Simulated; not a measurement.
# Stack of 2H-WSe2 under Zr2CS2 MXene, upper layer turned by 180° in a perpendicular field, part 3 of 4

Wanted: the out-of-plane response of the stack of 2H-WSe2 under Zr2CS2 MXene, upper layer turned by 180°. A positive field points along +c.

Plane-wave DFT, PBE-D3(BJ), built-in PAW (the session's first sound run).

So far. Step 6 (Atoms held, field 0.5 V/Å): The dipole is 0.320 e·Å, 0.378 e·Å from its value without field. Step 7 (Single point, field -0.3 V/Å): The dipole is -0.285 e·Å, -0.227 e·Å from its value without field.

**8. Response, atoms held**

This step: plane-wave DFT, PBE-D3(BJ), built-in PAW; response to a field along the normal, atoms held.

The dipoles give the slope, and the difference of two potentials shows where the field is screened.

This step gave:

* equivalent conductor thickness p/(ε₀AE): 13.82 Å
* distance between the outer atoms: 11.94 Å

Dipole of the cell against applied field:

```
applied field (V/Å)  dipole of the cell (e·Å)
             -0.300                    -0.285
             -0.100                    -0.134
              0.000                   -0.0582
              0.100                    0.0175
              0.500                     0.320
```

Local field over the applied field, running mean. From the potentials at -0.1 and 0.1 V/Å; running mean over 2.5 Å. Table of local field over applied field by z:

```
z (Å)  local field over applied field
    5                           0.995
    6                           0.960
    7                           0.786
    8                           0.455
    9                           0.146
   10                          0.0394
   11                          0.0257
   12                          0.0269
   13                          0.0366
   14                          0.0356
   15                          0.0189
   16                         0.00813
   17                         0.00761
   18                          0.0211
   19                          0.0292
   20                          0.0404
   21                           0.183
   22                           0.530
   23                           0.857
   24                           0.981
   25                           0.998
```

Electrons, planar mean, per unit field. The induced electron density by z:

```
z (Å)  induced electron density (e/Å³ per V/Å)
  4.5                                   7.5e-6
  5.0                                   2.3e-5
  5.5                                   6.7e-5
  6.0                                   1.9e-4
  6.5                                   5.0e-4
  7.0                                  0.00125
  7.5                                  0.00262
  8.0                                  0.00347
  8.5                                  0.00153
  9.0                                   8.2e-4
  9.5                                   7.2e-4
 10.0                                  -6.8e-4
 10.5                                   4.1e-4
 11.0                                  -4.0e-4
 11.5                                   4.5e-4
 12.0                                   2.4e-5
 12.5                                  -3.6e-4
 13.0                                  -9.6e-5
 13.5                                  -8.9e-5
 14.0                                   2.2e-4
 14.5                                   3.4e-4
 15.0                                  -3.3e-6
 15.5                                   1.6e-5
 16.0                                  -6.7e-5
 16.5                                   3.6e-6
 17.0                                   1.5e-4
 17.5                                  -1.4e-6
 18.0                                  -3.5e-4
 18.5                                  -2.2e-4
 19.0                                  -1.1e-4
 19.5                                   4.1e-4
 20.0                                   3.8e-4
 20.5                                  -7.5e-4
 21.0                                  -7.3e-4
 21.5                                 -0.00303
 22.0                                 -0.00365
 22.5                                 -0.00194
 23.0                                  -7.4e-4
 23.5                                  -2.6e-4
 24.0                                  -8.0e-5
 24.5                                  -2.4e-5
 25.0                                  -6.8e-6
 25.5                                  -1.9e-6
```

By hand: between -0.1 and 0.1 V/Å the dipole changes by 0.1513 e·Å, a slope of 0.7567 e·Å²/V. A perfect conductor of thickness t has p = ε₀AEt, so t = 180.95 × 0.7567 / 9.909 = 13.82 Å (e/ε₀ = 180.95 V·Å, A in Å²).

The induced dipole is that of a conductor 13.82 Å thick.

**9. Field on, atoms free, field 0.1 V/Å**

This step: plane-wave DFT, PBE-D3(BJ), built-in PAW.

Now the atoms may follow the field. A weak field makes forces of meV/Å to tens of meV/Å, so the force tolerance is set well below the usual one.

The input, input.yaml:

```yaml
crystal:
  lattice:
    - [3.3826690345, 0.0, 0.0]
    - [-1.6913345173, 2.9294773165, 0.0]
    - [0.0, 0.0, 29.9389645483]
  atoms:
    - { symbol: Se, position: [0.3333333333, 0.6666666667, 0.3006115988] }
    - { symbol: W, position: [0.0, 0.0, 0.3557063918] }
    - { symbol: Se, position: [0.3333333333, 0.6666666667, 0.410526401] }
    - { symbol: S, position: [0.0, 0.0, 0.5031960659] }
    - { symbol: Zr, position: [0.6666666667, 0.3333333333, 0.5568428356] }
    - { symbol: C, position: [0.3333333333, 0.6666666667, 0.6011335077] }
    - { symbol: Zr, position: [0.0, 0.0, 0.6460633702] }
    - { symbol: S, position: [0.6666666667, 0.3333333333, 0.6993884012] }
kpoints:
  mp_grid: { grid: [12, 12, 1] }
hamiltonian:
  xc: pbe
  dispersion: d3bj
scf:
  occupations: { method: fermi_dirac, width: 0.02585 }
  convergence: { dr2_threshold: 1.0e-10 }
efield:
  axis: 3
  dipole_correction: true
  ramp_position: 0.97
  ramp_width: 0.06
  amplitude: 0.1
relax:
  f_tol: 0.001
  max_steps: 60
output:
  write_potential: true
  write_density: true
  volumetric_format: npy
```

Command:

```sh
> dft run input.yaml --threads 4 --pin off --max-ram 6144MiB --backend cpu --events-out ev --progress --plain --runs-dir out
```

Numbers of over 12 decimals in the logs are rounded to 6 here.

Output:

```text
[...]
Crystal: 8 atoms, lattice volume = 296.679 Å³
Basis set: ecut = 420 eV, 5813 PW (Γ), exchange–correlation on 48×48×432 points (8 copies of the dense FFT grid, shifted against one another)
Bands: 52, of which v1, the nominal top of the filled ones, is band 43 counted from 1 (42 counted from 0)
Symmetry: 6 space group operations
[...]
k-points: 19 of 144 (time reversal used)
[...]
SCF iter   1: F=—  HF=-31760.846328 eV  |F-HF|=—  |Δ(HF+E_count)|=         —  Δρ=5.67e-2  dr2=1.01e2  ethr=3.10e-3  p=0.078 e·Å  D=4.75e-2 V/Å  ΔV_dip=-1.42 eV  dr2_dipole=3.69e1  V_vac-E_F(+/−)=7.78/6.46 eV  ⟨swp⟩=8.5  Hψ=4114  notcnv=0
[...]
SCF iter  19: F=-31756.156923 eV  HF=-31756.156923 eV  |F-HF|=7.28e-12  |Δ(HF+E_count)|=  4.91e-10  Δρ=6.36e-8  dr2=2.29e-11  ethr=1.00e-12  p=0.015 e·Å  D=8.97e-3 V/Å  ΔV_dip=-0.27 eV  dr2_dipole=6.13e-13  V_vac-E_F(+/−)=6.86/4.38 eV  ⟨swp⟩=8.0  Hψ=5196  notcnv=0
SCF 1 converged in 19 iterations: F = -31756.156923 eV  dr2 = 2.29e-11
[...]
relax step   1: F+E_penalty+E_count = -31756.15692285 eV  Δ(F+E_penalty+E_count) = +0.000e0 eV  max|allowed force component| = 1.859e-2 eV/Å  Δτ_max = 0.0000 Å  (19 SCF iters, accepted)
[...]
SCF iter  11: F=-31756.156865 eV  HF=-31756.156865 eV  |F-HF|=3.27e-11  |Δ(HF+E_count)|=  2.66e-10  Δρ=5.81e-8  dr2=2.29e-11  ethr=1.00e-12  p=0.015 e·Å  D=9.23e-3 V/Å  ΔV_dip=-0.28 eV  dr2_dipole=7.36e-13  V_vac-E_F(+/−)=6.85/4.38 eV  ⟨swp⟩=7.9  Hψ=5171  notcnv=0
SCF 2 converged in 11 iterations: F = -31756.156865 eV  dr2 = 2.29e-11
relax step   2: F+E_penalty+E_count = -31756.15686497 eV  Δ(F+E_penalty+E_count) = +5.788e-5 eV  max|allowed force component| = 1.653e-2 eV/Å  Δτ_max = 0.0114 Å  (11 SCF iters, rejected (line search))
SCF iter   1: F=—  HF=-31756.157066 eV  |F-HF|=—  |Δ(HF+E_count)|=         —  Δρ=3.84e-4  dr2=5.56e-4  ethr=6.97e-6  p=0.015 e·Å  D=9.23e-3 V/Å  ΔV_dip=-0.28 eV  dr2_dipole=4.30e-5  V_vac-E_F(+/−)=6.86/4.39 eV  ⟨swp⟩=2.7  Hψ=1864  notcnv=0  defer=57
[...]
SCF iter  10: F=-31756.156945 eV  HF=-31756.156945 eV  |F-HF|=4.73e-11  |Δ(HF+E_count)|=  4.58e-10  Δρ=9.23e-8  dr2=3.41e-11  ethr=1.00e-12  p=0.015 e·Å  D=9.07e-3 V/Å  ΔV_dip=-0.27 eV  dr2_dipole=9.78e-12  V_vac-E_F(+/−)=6.86/4.38 eV  ⟨swp⟩=7.0  Hψ=5832  notcnv=0
SCF 3 converged in 10 iterations: F = -31756.156945 eV  dr2 = 3.41e-11
relax step   3: F+E_penalty+E_count = -31756.15694548 eV  Δ(F+E_penalty+E_count) = -2.262e-5 eV  max|allowed force component| = 5.123e-3 eV/Å  Δτ_max = 0.0036 Å  (10 SCF iters, accepted)
[...]
relax step   4: F+E_penalty+E_count = -31756.15694703 eV  Δ(F+E_penalty+E_count) = -1.552e-6 eV  max|allowed force component| = 2.760e-3 eV/Å  Δτ_max = 0.0003 Å  (7 SCF iters, accepted)
SCF iter   1: F=—  HF=-31756.157006 eV  |F-HF|=—  |Δ(HF+E_count)|=         —  Δρ=1.54e-5  dr2=4.83e-7  ethr=1.48e-8  p=0.015 e·Å  D=9.10e-3 V/Å  ΔV_dip=-0.27 eV  dr2_dipole=3.59e-8  V_vac-E_F(+/−)=6.86/4.38 eV  ⟨swp⟩=2.0  Hψ=1691  notcnv=0  defer=57
[...]
SCF iter   6: F=-31756.156948 eV  HF=-31756.156948 eV  |F-HF|=8.00e-11  |Δ(HF+E_count)|=  4.84e-10  Δρ=1.24e-7  dr2=8.78e-11  ethr=1.00e-12  p=0.015 e·Å  D=9.12e-3 V/Å  ΔV_dip=-0.27 eV  dr2_dipole=4.00e-12  V_vac-E_F(+/−)=6.86/4.38 eV  ⟨swp⟩=8.0  Hψ=6544  notcnv=0
SCF 5 converged in 6 iterations: F = -31756.156948 eV  dr2 = 8.78e-11
relax step   5: F+E_penalty+E_count = -31756.15694755 eV  Δ(F+E_penalty+E_count) = -5.253e-7 eV  max|allowed force component| = 1.134e-4 eV/Å  Δτ_max = 0.0003 Å  (6 SCF iters, accepted)
[...]
the band table was solved once a step of the walk had ended and its energy, with any forces and stress, was formed, with the checks that follow a solve (5295 applications of the Hamiltonian). They found nothing against the state; the energy, forces and stress were not computed again (output.eigenvalues in the input reference)
[...]
SCF converged after 6 iterations
Free energy (F): -31756.156948 eV
[...]
Internal energy: -31756.156177 eV  (E = F + TS)
E sigma→0 (E₀):  -31756.156562 eV
Entropy (-TS):   -0.000770 eV (-0.096 meV/atom)
Fermi energy:    2.824913 eV
Dipole field:    D = 0.009122 V/Å  (p = 0.014956 e·Å, saw-weighted, corrected)
Work function:   not extracted (applied field tilts the vacuum); planar V_es + V_field profile in the machine report
[...]
--- Forces (eV/Å), atoms counted from 1 ---
  atom   1  Se     0.00000000     0.00000000    -0.00003505
  atom   2  W     -0.00000000    -0.00000000     0.00006059
  atom   3  Se     0.00000000     0.00000000    -0.00010981
  atom   4  S      0.00000000     0.00000000     0.00004911
  atom   5  Zr    -0.00000000    -0.00000000     0.00000455
  atom   6  C      0.00000000     0.00000000    -0.00004026
  atom   7  Zr     0.00000000     0.00000000    -0.00004341
  atom   8  S     -0.00000000    -0.00000000     0.00011333
  max |Σ_I F_I| component: 9.53e-7 eV/Å
--- Band table (eV; the first three rows and the last of 19) ---
  k-point 0: bands = [... 39 lower, 2.1310, 3.0078, 3.3182, 3.3182, 4.2562, 4.2562, 4.4286, 5.4821, ... 5 higher]
  k-point 1: bands = [... 39 lower, 2.2927, 2.5921, 2.9142, 2.9559, 4.1419, 4.5945, 4.7209, 5.2710, ... 5 higher]
  k-point 2: bands = [... 39 lower, 1.6373, 2.2466, 2.4990, 2.5056, 3.6710, 4.9014, 5.0281, 5.0694, ... 5 higher]
  k-point 18: bands = [... 39 lower, 0.6826, 0.6976, 0.7292, 2.7190, 4.0155, 5.3866, 5.6276, 5.6348, ... 5 higher]
--- Relaxed structure (5 steps of the walk, 4 accepted, 0 SCFs on fresh bases) ---
  F+E_penalty+E_count = -31756.15694755 eV   max|allowed force component| = 1.134e-4 eV/Å
  atoms:
    - { symbol: Se, position: [0.333333, 0.666667, 0.300714] }
    - { symbol: W, position: [-1.8442961228747342e-17, -3.241188280947404e-17, 0.355799] }
    - { symbol: Se, position: [0.333333, 0.666667, 0.410611] }
    - { symbol: S, position: [-1.855564119540299e-17, -3.235554282614538e-17, 0.503117] }
    - { symbol: Zr, position: [0.666667, 0.333333, 0.556810] }
    - { symbol: C, position: [0.333333, 0.666667, 0.601059] }
    - { symbol: Zr, position: [-1.8530652573605177e-17, -3.2368037137044474e-17, 0.646022] }
    - { symbol: S, position: [0.666667, 0.333333, 0.699337] }
```

The job ended after 34 s (4 threads of Arm Neoverse V2, shared host; peak memory 0.81 GiB; 2.2 min of CPU time).

Hardly anything moved in the relaxation; the energy changed by under 0.2 meV an atom.

This step gave:

- energy at zero smearing: -31756.1566 eV
- dipole along the normal: 0.01496 e·Å

The relaxation took 5 steps and lowered the energy by 2.5e-5 eV; the largest force on the free atoms ends at 1.1e-4 eV/Å.

The dipole is 0.0150 e·Å, 0.0731 e·Å from its value without field.

**10. Field on, atoms free, field -0.1 V/Å**

The opposite sign, again from the field-free geometry; the difference of the two cancels what relaxes without a field.

Changes to input.yaml since step 9:

```diff
@@ -27,3 +27,3 @@
   ramp_width: 0.06
-  amplitude: 0.1
+  amplitude: -0.1
 relax:
```

Output:

```text
[...]
Crystal: 8 atoms, lattice volume = 296.679 Å³
Basis set: ecut = 420 eV, 5813 PW (Γ), exchange–correlation on 48×48×432 points (8 copies of the dense FFT grid, shifted against one another)
Bands: 52, of which v1, the nominal top of the filled ones, is band 43 counted from 1 (42 counted from 0)
Symmetry: 6 space group operations
[...]
- { symbol: W, position: [-1.8503379270366383e-17, -3.2381673788664066e-17, 0.355707] }
    - { symbol: Se, position: [0.333333, 0.666667, 0.410493] }
    - { symbol: S, position: [-1.850977537379324e-17, -3.237847573695059e-17, 0.503187] }
    - { symbol: Zr, position: [0.666667, 0.333333, 0.556846] }
    - { symbol: C, position: [0.333333, 0.666667, 0.601160] }
[...]
- { symbol: S, position: [0.666667, 0.333333, 0.699429] }
[key lines of the parts left out:]
SCF converged after 9 iterations
Free energy (F): -31756.169009 eV
Fermi energy:    2.826557 eV
Dipole field:    D = -0.082704 V/Å  (p = -0.135597 e·Å, saw-weighted, corrected)
```

The job ended after 35 s (4 threads; peak memory 0.81 GiB).

No atom moved by 0.005 Å in the relaxation.

This step gave:

* energy at zero smearing: -31756.1686 eV
* dipole along the normal: -0.1356 e·Å

The relaxation took 5 steps and lowered the energy by 3.6e-5 eV; the largest force on the free atoms ends at 1.7e-4 eV/Å.

The dipole is -0.136 e·Å, -0.0774 e·Å from its value without field.

**11. Response, atoms relaxed**

This step: plane-wave DFT, PBE-D3(BJ), built-in PAW; response to a field along the normal, atoms relaxed.

The same analysis on the two relaxed runs holds the ionic part too; their mesh is coarser, so small differences from the held value can come from that.

This step gave:

```
equivalent conductor thickness p/(ε₀AE) : 13.75 Å
```

Dipole of the cell against applied field:

```
applied field (V/Å)  dipole of the cell (e·Å)
            -0.1000                    -0.136
             0.1000                    0.0150
```

Local field over the applied field, running mean. From the potentials at -0.1 and 0.1 V/Å; running mean over 2.5 Å. Table of local field over applied field by z:

z (Å), local field over applied field and a bar from the least value:
```
      4.5      0.998 ##############################
      5.0      0.995 ##############################
      5.5      0.986 ##############################
      6.0      0.966 #############################
      6.5      0.925 ############################
      7.0      0.859 ##########################
      7.5      0.642 ####################
      8.0      0.459 ###############
      8.5      0.292 ###########
      9.0      0.200 ########
      9.5     -0.024 ##
     10.0     -0.044 #
     10.5      0.017 ###
     11.0      0.002 ###
     11.5     -0.090 
     12.0     -0.015 ##
     12.5      0.098 #####
     13.0      0.026 ###
     13.5      0.057 ####
     14.0      0.128 ######
     14.5      0.163 #######
     15.0      0.034 ###
     15.5      0.087 #####
     16.0      0.067 ####
     16.5     -0.047 #
     17.0      0.051 ####
     17.5      0.053 ####
     18.0     -0.003 ##
     18.5      0.008 ###
     19.0      0.005 ###
     19.5     -0.066 #
     20.0      0.064 ####
     20.5      0.137 ######
     21.0      0.180 #######
     21.5      0.400 ##############
     22.0      0.542 #################
     22.5      0.660 #####################
     23.0      0.793 ########################
     23.5      0.931 ############################
     24.0      0.978 #############################
     24.5      0.993 ##############################
     25.0      0.998 ##############################
     25.5      0.999 ##############################
```

The induced electron density oscillates, so the rows of the table below give means over windows of 1 Å about each position, cut where the curve ends. Its maxima inside the range that stand out by 2 % of the span (Å: e/Å³ per V/Å): 9.3: 0.0609, 11.1: 0.0155, 12.5: 0.0688, 16.2: 0.00351, 17.6: 0.00343, 20.2: 0.00473. Its minima: 8.7: -0.0634, 10.1: -0.0171, 12.1: -0.0696, 15.7: -0.00267, 17.0: -0.00189, 18.4: -0.00556, 21.6: -0.00985.

Electrons, planar mean, per unit field. Table of induced electron density by z; means over each step:

```
z (Å)  induced electron density (e/Å³ per V/Å)
    5                                   2.7e-5
    6                                   2.0e-4
    7                                   9.1e-4
    8                                 -0.00519
    9                                  -9.0e-4
   10                                 -0.00441
   11                                  0.00748
   12                                  -0.0184
   13                                   0.0240
   14                                  0.00431
   15                                  0.00147
   16                                   6.0e-4
   17                                  -1.2e-4
   18                                  -7.6e-4
   19                                 -0.00154
   20                                  0.00257
   21                                 -0.00214
   22                                 -0.00685
   23                                 -0.00112
   24                                  -1.1e-4
   25                                  -9.3e-6
```

The induced dipole is that of a conductor 13.75 Å thick.

[end of part 3 of 4]

[Logs are printed without paths, hosts, clocks, repeated set-up lines and the standing remarks that a program may print on its own settings, such as how far it seeks lower states.]

[Hosts, paths, dates, database ids (printed as entryN), source tags and the programs' standing remarks are cut or masked in the printed files.]

[Maps of the electrostatic potential energy from the program leave out the sawtooth potential of an applied field or a dipole correction, so their vacuum need not be flat; planar profiles and work functions include it.]
